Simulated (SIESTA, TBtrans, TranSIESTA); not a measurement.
# Ag chain with CO on top of one atom: electron transport, part 3 of 4

Which level of theory is enough for the transmission of Ag chain with CO on top of one atom? The current runs along the third cell vector; the first and last atoms are layers of the leads.

SIESTA 5.4.2, TranSIESTA 5.4.2 and TBtrans 5.4.2; PBE, numerical atomic orbitals (DZP), PseudoDojo norm-conserving files converted to PSML; other levels are named step by step (the session's first sound run).

So far, conductance (G₀): step 4 (transmission at zero bias, case PBE, DZP) 0.100; step 6 (case basis SZ) 0.0897; step 8 (case basis SZP) 0.182. Also open channels of the lead: 1.000 in steps 4, 6 and 8.

**9. The junction at zero bias, case basis TZP, energy shift 0.002 Ry**

This step: PBE, numerical atomic orbitals (TZP), PseudoDojo norm-conserving files converted to PSML; open system by non-equilibrium Green functions (TranSIESTA 5.4.2).

Changed here: basis TZP, energy shift 0.002 Ry. A smaller basis is cheaper as a rule and a larger one more complete; the conductance shows what that is worth. The electrode was run again at this level first.

Input file DEV.fdf:

```
SystemLabel DEV
NumberOfAtoms 13
NumberOfSpecies 3
%block ChemicalSpeciesLabel
  1 47 Ag
  2 6 C
  3 8 O
%endblock ChemicalSpeciesLabel
LatticeConstant 1.0 Ang
%block LatticeVectors
  9.000000 0.000000 0.000000
  0.000000 9.000000 0.000000
  0.000000 0.000000 29.260000
%endblock LatticeVectors
AtomicCoordinatesFormat Ang
%block AtomicCoordinatesAndAtomicSpecies
  4.500000 4.500000 1.330000 1
  4.500000 4.500000 3.990000 1
  4.500000 4.500000 6.650000 1
  4.500000 4.500000 9.310000 1
  4.500000 4.500000 11.970000 1
  4.500000 4.500000 14.630000 1
  6.314200 4.500000 14.630000 2
  7.474200 4.500000 14.630000 3
  4.500000 4.500000 17.290000 1
  4.500000 4.500000 19.950000 1
  4.500000 4.500000 22.610000 1
  4.500000 4.500000 25.270000 1
  4.500000 4.500000 27.930000 1
%endblock AtomicCoordinatesAndAtomicSpecies
XC.Functional GGA
XC.Authors PBE
PAO.BasisSize TZP
PAO.EnergyShift 0.002 Ry
PAO.SplitNorm 0.15
Mesh.Cutoff 300 Ry
ElectronicTemperature 300 K
Spin non-polarized
MaxSCFIterations 200
SCF.MustConverge true
SCF.DM.Tolerance 0.002
SCF.H.Tolerance 0.03 eV
TS.SCF.DM.Tolerance 0.0001
TS.SCF.H.Tolerance 2.205e-04 Ry
SCF.Mixer.Method Pulay
SCF.Mixer.Weight 0.1
SCF.Mixer.History 10
WriteMullikenPop 1
%block kgrid.MonkhorstPack
  1 0 0 0.0
  0 1 0 0.0
  0 0 6 0.0
%endblock kgrid.MonkhorstPack
%block TS.Elecs
  Left
  Right
%endblock TS.Elecs
%block TS.Elec.Left
  HS ELEC.TSHS
  DM-init bulk
  chemical-potential Left
  semi-inf-direction -A3
  electrode-position 1
  bulk true
  Eta 0.0001 eV
  Out-of-core true
  tbt.Out-of-core false
%endblock TS.Elec.Left
%block TS.Elec.Right
  HS ELEC.TSHS
  DM-init bulk
  chemical-potential Right
  semi-inf-direction +A3
  electrode-position end -1
  bulk true
  Eta 0.0001 eV
  Out-of-core true
  tbt.Out-of-core false
%endblock TS.Elec.Right
%block TS.ChemPots
  Left
  Right
%endblock TS.ChemPots
%block TS.ChemPot.Left
  mu V/2
  contour.eq
    begin
      C-Left
      T-Left
    end
%endblock TS.ChemPot.Left
%block TS.Contour.C-Left
  part circle
  from -120.0 eV + V/2 to -10 kT + V/2
  points 40
  method g-legendre
%endblock TS.Contour.C-Left
%block TS.Contour.T-Left
  part tail
  from prev to inf
  points 10
  method g-fermi
%endblock TS.Contour.T-Left
%block TS.ChemPot.Right
  mu -V/2
  contour.eq
    begin
      C-Right
      T-Right
    end
%endblock TS.ChemPot.Right
%block TS.Contour.C-Right
  part circle
  from -120.0 eV - V/2 to -10 kT - V/2
  points 40
  method g-legendre
%endblock TS.Contour.C-Right
%block TS.Contour.T-Right
  part tail
  from prev to inf
  points 10
  method g-fermi
%endblock TS.Contour.T-Right
TS.Elecs.Neglect.Principal true
TS.Contours.Eq.Pole 2.5 eV
%block TS.Contours.nEq
  neq
%endblock TS.Contours.nEq
%block TS.Contour.nEq.neq
  part line
  from -|V|/2 - 5 kT to |V|/2 + 5 kT
  delta 0.02 eV
  method mid-rule
%endblock TS.Contour.nEq.neq
SaveElectrostaticPotential true
DM.UseSaveDM true
SolutionMethod transiesta
TS.Voltage 0 eV
TS.SCF.dQ.Converge false
TS.Contours.nEq.Eta 0.005 eV
```

On the command line:

```
$ OMP_NUM_THREADS=1 mpirun -n 2 siesta DEV.fdf > long.scf0.out
```

The program printed:

```text
[...]
initatomlists: Number of atoms, orbitals, and projectors:     13   309   219
siesta: k-grid: Number of k-points = 4
ts: Voltage                                         =    0.0000 Volts
Attempting to read DM, EDM from TSDE file... Failed...
Attempting to read DM from file... Failed...
InitMesh: MESH = 96 x 96 x 320 = 2949120
[...]
iscf     Eharris(eV)        E_KS(eV)     FreeEng(eV)     dDmax    Ef(eV) dHmax(eV)
[...]
ts-scf:    5   -55350.036536   -55350.007592   -55350.007592  0.000673 -4.834969  0.017511
[...]
ts-q:   104.470    56.477     0.522    56.477     0.522 -0.810E-02
ts-scf:    8   -55350.038798   -55350.039639   -55350.039639  0.000047 -4.834969  0.002623
[...]
SCF Convergence by DM+H criterion
max |DM_out - DM_in|         :     0.0000473218
max |H_out - H_in|      (eV) :     0.0026230946
     Q(TS) - Q(dev)          :    -0.0081047748
SCF cycle converged after 8 iterations
Total charge                  [Q]  :    218.99190
Excess charge                [dQ]  : -8.10477E-03
siesta:         Total =  -46991.247646
siesta:         Fermi =      -4.834969
dhscf: Vacuum level (max, mean) =    0.037209   -0.080577 eV
Job completed
```

Run time: 56 s. Hardware: 2 MPI ranks of Arm Neoverse V1, shared host; peak memory 0.88 GiB.

The open region is not held to a fixed charge; it ends 0.0081 electron under neutrality, which is small. The largest force on an atom between the electrode layers and over 3 Å from them is 4.5 eV/Å, so this geometry lies far from its minimum at this level.

**10. T(E) at 0 V, case basis TZP, energy shift 0.002 Ry**

This step: PBE, numerical atomic orbitals (TZP), PseudoDojo norm-conserving files converted to PSML; open system by non-equilibrium Green functions (TBtrans 5.4.2).

Input file TBT.fdf:

```
TS.Voltage 0 eV
%block TBT.k
  1 0 0 0.0
  0 1 0 0.0
  0 0 1 0.0
%endblock TBT.k
%block TBT.Contour.line
  from -2.0125 eV to 2.0125 eV
  delta 0.025 eV
  method mid-rule
%endblock TBT.Contour.line
TBT.T.Bulk true
TBT.DOS.Gf true
TBT.T.Eig 3
TBT.Elecs.Eta 0.0001 eV
TBT.DOS.A true
TBT.Current.Orb true
%include DEV.fdf
```

On the command line:

```
$ OMP_NUM_THREADS=1 mpirun -n 2 tbtrans TBT.fdf > long.tbt0.out
```

The program printed:

```text
[set-up: chosen lines alone; mixer, timer, moment and ruler lines and repeats of a warning are left out throughout]
                           *  WELCOME TO TBtrans  *
reinit: Reading from file TBT.fdf
reinit: System Label: DEV
tbt: Number of transport k-points = 1
tbt: Electronic temperature (reference)             =  300.0000 K
tbt: No applied bias
tbt:           >> Electrodes <<
tbt: >> Left
tbt:   Chemical shift                               =    0.000000 eV
tbt:   Electronic temperature                       =  300.000000 K
[...]
tbt:   Chemical shift                               =    0.000000 eV
tbt:   Electronic temperature                       =  300.000000 K
tbt:   Electrode self-energy imaginary Eta          =  0.1000E-03 eV
ts:              >> TBtrans contour <<
 Left principal cell is perfect!
 Right principal cell is perfect!
Region (7): [A]-device
  [ 4 -- 10 ]
  [ 1 -- 3 ]
  [ 4 -- 6 ]
  [ 11 -- 13 ]
Region (3): [TRI] device region
tbt: [memory] sum of electrode and sparse: 1.666 MB
tbt: Estimated file size of DEV.TBT.nc: 11.082 MB
[...]
Currents (ensure entire Fermi function window):
Left -> Right, V [V] / I [A]:  0.00000     V /  0.00000     A
Left -> Right, V [V] / P [W]:  0.00000     V /  0.00000     W
```

The job ended after 4.7 s (2 MPI ranks; peak memory 0.19 GiB).

One spin; set to 0 where a lead has no channel. The transmission by energy, zero at the Fermi level:

energy (eV), transmission and a bar:
```
   -2.000      0.094 ###
   -1.900      0.027 #
   -1.800      0.001 
   -1.700      0.000 
   -1.600      0.000 
   -1.500      0.000 
   -1.400      0.000 
   -1.300      0.000 
   -1.200      0.000 
   -1.100      0.884 ##############################
   -1.000      0.464 ################
   -0.900      0.391 #############
   -0.800      0.375 #############
   -0.700      0.375 #############
   -0.600      0.373 #############
   -0.500      0.363 ############
   -0.400      0.336 ###########
   -0.300      0.291 ##########
   -0.200      0.227 ########
   -0.100      0.153 #####
    0.000      0.081 ###
    0.100      0.027 #
    0.200      0.002 
    0.300      0.004 
    0.400      0.026 #
    0.500      0.056 ##
    0.600      0.087 ###
    0.700      0.113 ####
    0.800      0.132 ####
    0.900      0.143 #####
    1.000      0.146 #####
    1.100      0.141 #####
    1.200      0.130 ####
    1.300      0.112 ####
    1.400      0.091 ###
    1.500      0.067 ##
    1.600      0.043 #
    1.700      0.022 #
    1.800      0.006 
    1.900      0.000 
    2.000      0.005
```

The conductance is 0.0829 G0, 17 % under that of the case PBE, DZP. At the Fermi level one eigenchannel carries it, with T = 0.081. The thermopower is positive, since T(E) falls through the Fermi level. By hand: Mott's formula S = −(π²k²T/3e) d ln T/dE has the factor 7.33 µV/K × eV at 300 K; T(−0.05 eV) = 0.1157 and T(+0.05 eV) = 0.05118 give a slope of -8.16 per eV and S ≈ 59.8 µV/K, against 55.6 from the full integral.

**11. Self-consistent junction, 0 V, case basis DZ**

This step: PBE, numerical atomic orbitals (DZ), PseudoDojo norm-conserving files converted to PSML; open system by non-equilibrium Green functions (TranSIESTA 5.4.2).

Changed here: basis DZ. A smaller basis is cheaper as a rule and a larger one more complete; the conductance shows what that is worth. The electrode was run again at this level first.

Edit DEV.fdf of step 9 so:

```diff
@@ -32,4 +32,4 @@
 XC.Authors PBE
-PAO.BasisSize TZP
-PAO.EnergyShift 0.002 Ry
+PAO.BasisSize DZ
+PAO.EnergyShift 0.01 Ry
 PAO.SplitNorm 0.15
@@ -93,3 +93,3 @@
   part circle
-  from -120.0 eV + V/2 to -10 kT + V/2
+  from -110.0 eV + V/2 to -10 kT + V/2
   points 40
@@ -113,3 +113,3 @@
   part circle
-  from -120.0 eV - V/2 to -10 kT - V/2
+  from -110.0 eV - V/2 to -10 kT - V/2
   points 40
```

On the command line:

```
$ OMP_NUM_THREADS=1 mpirun -n 2 siesta DEV.fdf > dz.scf0.out
```

The program printed:

```text
[...]
initatomlists: Number of atoms, orbitals, and projectors:     13   192   219
siesta: k-grid: Number of k-points = 4
ts: Voltage                                         =    0.0000 Volts
Attempting to read DM, EDM from TSDE file... Failed...
Attempting to read DM from file... Failed...
InitMesh: MESH = 96 x 96 x 320 = 2949120
[...]
iscf     Eharris(eV)        E_KS(eV)     FreeEng(eV)     dDmax    Ef(eV) dHmax(eV)
[...]
ts-scf:   11   -55408.096194   -55408.090322   -55408.090322  0.000630 -3.961252  0.003496
[...]
ts-q:   104.652    56.734     0.277    56.734     0.277 -0.597E-01
ts-scf:   14   -55408.088406   -55408.088257   -55408.088257  0.000023 -3.961252  0.000011
[...]
SCF Convergence by DM+H criterion
max |DM_out - DM_in|         :     0.0000234192
max |H_out - H_in|      (eV) :     0.0000111279
     Q(TS) - Q(dev)          :    -0.0597267400
SCF cycle converged after 14 iterations
Total charge                  [Q]  :    218.94027
Excess charge                [dQ]  : -5.97267E-02
siesta:         Total =  -46962.707371
siesta:         Fermi =      -3.961252
dhscf: Vacuum level (max, mean) =    0.065718   -0.129151 eV
Job completed
```

Wall time 38 s (2 MPI ranks); peak memory 0.69 GiB.

The open region is not held to a fixed charge; it ends 0.060 electron under neutrality, which can shift levels. The largest force on an atom between the electrode layers and over 3 Å from them is 4.5 eV/Å, so this geometry lies far from its minimum at this level.

**12. Transmission at zero bias, case basis DZ**

This step: PBE, numerical atomic orbitals (DZ), PseudoDojo norm-conserving files converted to PSML; open system by non-equilibrium Green functions (TBtrans 5.4.2).

TBT.fdf is that of step 10.

On the command line:

```
$ OMP_NUM_THREADS=1 mpirun -n 2 tbtrans TBT.fdf > dz.tbt0.out
```

The program printed:

```text
[set-up: chosen lines alone; mixer, timer, moment and ruler lines and repeats of a warning are left out throughout]
                           *  WELCOME TO TBtrans  *
reinit: Reading from file TBT.fdf
reinit: System Label: DEV
tbt: Number of transport k-points = 1
tbt: Electronic temperature (reference)             =  300.0000 K
tbt: No applied bias
tbt:           >> Electrodes <<
tbt: >> Left
tbt:   Chemical shift                               =    0.000000 eV
tbt:   Electronic temperature                       =  300.000000 K
[...]
tbt:   Electronic temperature                       =  300.000000 K
tbt:   Electrode self-energy imaginary Eta          =  0.1000E-03 eV
ts:              >> TBtrans contour <<
 Left principal cell is perfect!
 Right principal cell is perfect!
Region (7): [A]-device
  [ 4 -- 10 ]
  [ 1 -- 3 ]
  [ 4 -- 5 ]
  [ 11 -- 13 ]
  [ 9 -- 10 ]
Region (4): [TRI] device region
tbt: [memory] sum of electrode and sparse: 547.984 kB
tbt: Estimated file size of DEV.TBT.nc: 3.345 MB
[...]
Currents (ensure entire Fermi function window):
Left -> Right, V [V] / I [A]:  0.00000     V /  0.00000     A
Left -> Right, V [V] / P [W]:  0.00000     V /  0.00000     W
```

Run time: 1.9 s. Hardware: 2 MPI ranks; peak memory 0.2 GiB.

One spin; set to 0 where a lead has no channel. Transmission against energy, zero at the Fermi level:

| energy (eV) | transmission |
| --- | --- |
| -2.000 | 0.405 |
| -1.800 | 0.114 |
| -1.600 | 0.0105 |
| -1.400 | 8.8e-4 |
| -1.200 | 4.3e-5 |
| -1.125 | 0.691 |
| -1.000 | 0.425 |
| -0.800 | 0.417 |
| -0.600 | 0.438 |
| -0.400 | 0.379 |
| -0.200 | 0.225 |
| 0.000 | 0.0621 |
| 0.200 | 2.2e-5 |
| 0.400 | 0.0383 |
| 0.600 | 0.111 |
| 0.800 | 0.171 |
| 1.000 | 0.196 |
| 1.200 | 0.172 |
| 1.400 | 0.0933 |
| 1.600 | 0.00548 |
| 1.800 | 0.0744 |
| 2.000 | 0.345 |

The conductance is 0.0650 G0, 0.65 times that of the case PBE, DZP. At the Fermi level one eigenchannel carries it, with T = 0.062. The thermopower is positive, since T(E) falls through the Fermi level.

**13. The ladder of levels**

This step: transmission of one junction over levels of basis, functional and code, with cost (SIESTA post-processed).

The levels are set side by side. They share one geometry, unless a row names other leads, so they differ by the settings that each row names.

Times from shared hosts. Ladder, by row:

```
                           level  program  T at E_F, sum over listed spins  conductance (G0)  r.m.s. of T(E) from the first row  core-minutes, all zero-bias steps
                        PBE, DZP  TBtrans                          0.09855            0.1002                                  0                               1.48
                        basis SZ  TBtrans                          0.08821           0.08971                             0.4248                               1.31
                       basis SZP  TBtrans                           0.1807            0.1815                             0.3022                               1.32
basis TZP, energy shift 0.002 Ry  TBtrans                          0.08111           0.08294                            0.09432                               2.42
                        basis DZ  TBtrans                          0.06214           0.06501                             0.0982                               1.52
```

1e-10 stands for smaller values and for energies where a level's lead has no channel. Table of transmission by energy, zero at the Fermi level:

| energy (eV) | PBE, DZP | basis SZ | basis SZP | basis TZP, energy shift 0.002 Ry | basis DZ |
| --- | --- | --- | --- | --- | --- |
| -2.000 | 0.602 | 0.530 | 1.20 | 0.0942 | 0.405 |
| -1.900 | 0.398 | 0.522 | 1.14 | 0.0265 | 0.244 |
| -1.800 | 0.219 | 0.521 | 1.03 | 7.4e-4 | 0.114 |
| -1.700 | 0.0944 | 0.522 | 0.843 | 1.0e-10 | 0.0397 |
| -1.600 | 0.0258 | 0.517 | 0.656 | 1.0e-10 | 0.0105 |
| -1.500 | 0.00368 | 0.484 | 0.463 | 1.0e-10 | 0.00259 |
| -1.425 | 1.0e-10 | 0.611 | 0.324 | 1.0e-10 | 0.00113 |
| -1.400 | 1.0e-10 | 0.444 | 0.281 | 1.0e-10 | 8.8e-4 |
| -1.300 | 1.0e-10 | 0.333 | 0.138 | 1.0e-10 | 1.9e-4 |
| -1.200 | 1.0e-10 | 0.167 | 0.0459 | 1.0e-10 | 4.3e-5 |
| -1.100 | 0.974 | 0.750 | 0.00923 | 0.884 | 0.606 |
| -1.000 | 0.437 | 0.468 | 1.0e-10 | 0.464 | 0.425 |
| -0.925 | 0.367 | 0.422 | 0.954 | 0.401 | 0.404 |
| -0.900 | 0.358 | 0.418 | 0.704 | 0.391 | 0.404 |
| -0.800 | 0.348 | 0.420 | 0.427 | 0.375 | 0.417 |
| -0.700 | 0.357 | 0.418 | 0.396 | 0.375 | 0.434 |
| -0.600 | 0.368 | 0.393 | 0.409 | 0.373 | 0.438 |
| -0.500 | 0.369 | 0.336 | 0.426 | 0.363 | 0.421 |
| -0.400 | 0.352 | 0.311 | 0.430 | 0.336 | 0.379 |
| -0.300 | 0.314 | 0.258 | 0.409 | 0.291 | 0.310 |
| -0.200 | 0.253 | 0.197 | 0.356 | 0.227 | 0.225 |
| -0.100 | 0.176 | 0.137 | 0.275 | 0.153 | 0.136 |
| 0.000 | 0.0986 | 0.0882 | 0.181 | 0.0811 | 0.0621 |
| 0.100 | 0.0375 | 0.0530 | 0.0953 | 0.0275 | 0.0155 |
| 0.200 | 0.00509 | 0.0312 | 0.0364 | 0.00206 | 2.2e-5 |
| 0.300 | 0.00171 | 0.0199 | 0.00735 | 0.00432 | 0.0106 |
| 0.400 | 0.0189 | 0.0163 | 2.3e-6 | 0.0258 | 0.0383 |
| 0.500 | 0.0461 | 0.0193 | 0.00365 | 0.0560 | 0.0740 |
| 0.600 | 0.0748 | 0.0318 | 0.0102 | 0.0866 | 0.111 |
| 0.700 | 0.0999 | 0.0610 | 0.0150 | 0.113 | 0.144 |
| 0.800 | 0.119 | 0.118 | 0.0164 | 0.132 | 0.171 |
| 0.900 | 0.130 | 0.213 | 0.0143 | 0.143 | 0.189 |
| 1.000 | 0.134 | 0.344 | 0.00989 | 0.146 | 0.196 |
| 1.100 | 0.131 | 0.491 | 0.00473 | 0.141 | 0.191 |
| 1.200 | 0.121 | 0.630 | 8.6e-4 | 0.130 | 0.172 |
| 1.300 | 0.106 | 0.743 | 3.1e-4 | 0.112 | 0.139 |
| 1.400 | 0.0872 | 0.825 | 0.00487 | 0.0907 | 0.0933 |
| 1.500 | 0.0659 | 0.881 | 0.0158 | 0.0667 | 0.0430 |
| 1.600 | 0.0444 | 0.918 | 0.0338 | 0.0427 | 0.00548 |
| 1.700 | 0.0250 | 0.943 | 0.0587 | 0.0216 | 0.00834 |
| 1.800 | 0.0100 | 0.959 | 0.0896 | 0.00644 | 0.0744 |
| 1.900 | 0.00140 | 0.969 | 0.125 | 6.0e-5 | 0.198 |
| 2.000 | 7.9e-4 | 0.976 | 0.165 | 0.00472 | 0.345 |

(Continued in part 4 of 4.)

[Logs are printed without paths, hosts, clocks, repeated set-up lines and the standing remarks that a program may print on its own settings, such as how far it seeks lower states.]

[Hosts, paths, dates, database ids (printed as entryN), source tags and the programs' standing remarks are cut or masked in the printed files.]

[The hand estimate by Mott's formula is printed only where it lies within 25 % of the full integral.]
